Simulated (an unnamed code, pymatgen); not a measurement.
# AlMoCl₃F₂: calculated diffraction lines

Space group Immm (no. 71), a = 4.2794 Å, b = 7.6115 Å, c = 7.7073 Å.

```
site  atom    x       y       z
  2a    Mo    0       0       0
  2d    Cl  1/2       0     1/2
  4h    Cl    0  0.6837     1/2
  2c    Al    0       0     1/2
  4i     F    0       0  0.7314
```

The structure is made up (other elements in a known structure type) and was relaxed with DFT (PBEsol) in that symmetry; it need not be stable.

Predict the lines for Mo Kα1 X-rays, λ = 0.7093 Å, 1° to 25° (the 25 strongest lines), with isotropic B of 0.78 Å² (Mo), 1.22 Å² (Cl), 1.35 Å² (Al) and 1.53 Å² (F).

```
2θ (°)   d (Å)      I  hkl
 7.509  5.4157   37.4  011
10.561  3.8536  100.0  002
10.694  3.8058   58.4  020
10.879  3.7414    3.8  101
10.911  3.7303   46.1  110
15.051  2.7078   11.3  022
15.207  2.6802    2.1  112
15.277  2.6680   87.8  121
16.755  2.4342    9.3  013
16.925  2.4100    1.6  031
18.531  2.2026    2.9  103
18.704  2.1824   40.3  130
19.081  2.1397   35.5  200
20.532  1.9900    6.3  211
21.213  1.9268   24.2  004
21.443  1.9064   37.7  123
21.483  1.9029   12.4  040
21.527  1.8990   20.5  132
21.857  1.8707   24.3  202
21.923  1.8651   14.7  220
23.812  1.7191   10.6  024
23.912  1.7119    9.4  114
23.994  1.7062    7.0  042
24.139  1.6961   11.3  141
24.391  1.6788    6.3  222
```

The strongest lines are 002 at 10.56°, 121 at 15.28° and 020 at 10.69°. Calculated with pymatgen: kinematic powder X-ray diffraction, neutral independent atoms without anomalous dispersion, Lorentz-polarisation factor of an unpolarised beam without monochromator.

Intensity goes as |F|² × multiplicity × Lorentz-polarisation factor, with F = Σ f exp(−B s²) × Σ exp 2πi(hx + ky + lz) over the elements, s = sin θ/λ (f in electrons):

| hkl | s (Å⁻¹) | Mo: f·T × phase sum | Cl: f·T × phase sum | Al: f·T × phase sum | F: f·T × phase sum | abs F | m | LP | I |
| --- | --- | --- | --- | --- | --- | --- | --- | --- | --- |
| 002 | 0.130 | 36.55 × (2.00) | 13.98 × (6.00) | 10.27 × (2.00) | 7.67 × (-3.89) | 147.7 | 2 | 233.2 | 100.0 |
| 112 | 0.187 | 33.03 × (2.00) | 11.89 × (-3.62) | 8.95 × (2.00) | 6.57 × (-3.89) | 15.4 | 8 | 111.3 | 2.1 |
| 011 | 0.092 | 38.79 × (2.00) | 15.30 × (-0.38) | 11.29 × (-2.00) | 8.28 × (-0.47) | 45.3 | 4 | 463.4 | 37.4 |

For 002, |F| is 71 % of what all atoms in phase would give; for 112 it is 8 %.

Run times and hardware (AlMoCl3F2), all on 4 threads of Intel Xeon Platinum 8488C (Sapphire Rapids), shared host:

| program | run | level | atoms | k-mesh | cutoff | wall time |
| --- | --- | --- | --- | --- | --- | --- |
| pymatgen | X-ray powder pattern | – | – | – | – | 3.4 s |
| unnamed code | cell relaxation | PBEsol | 7 | 7×7×7 | 420 eV | 43 s |

[Logs are printed without paths, hosts, clocks, repeated set-up lines and the standing remarks that a program may print on its own settings, such as how far it seeks lower states.]

[A formula made up here can match a known compound.]
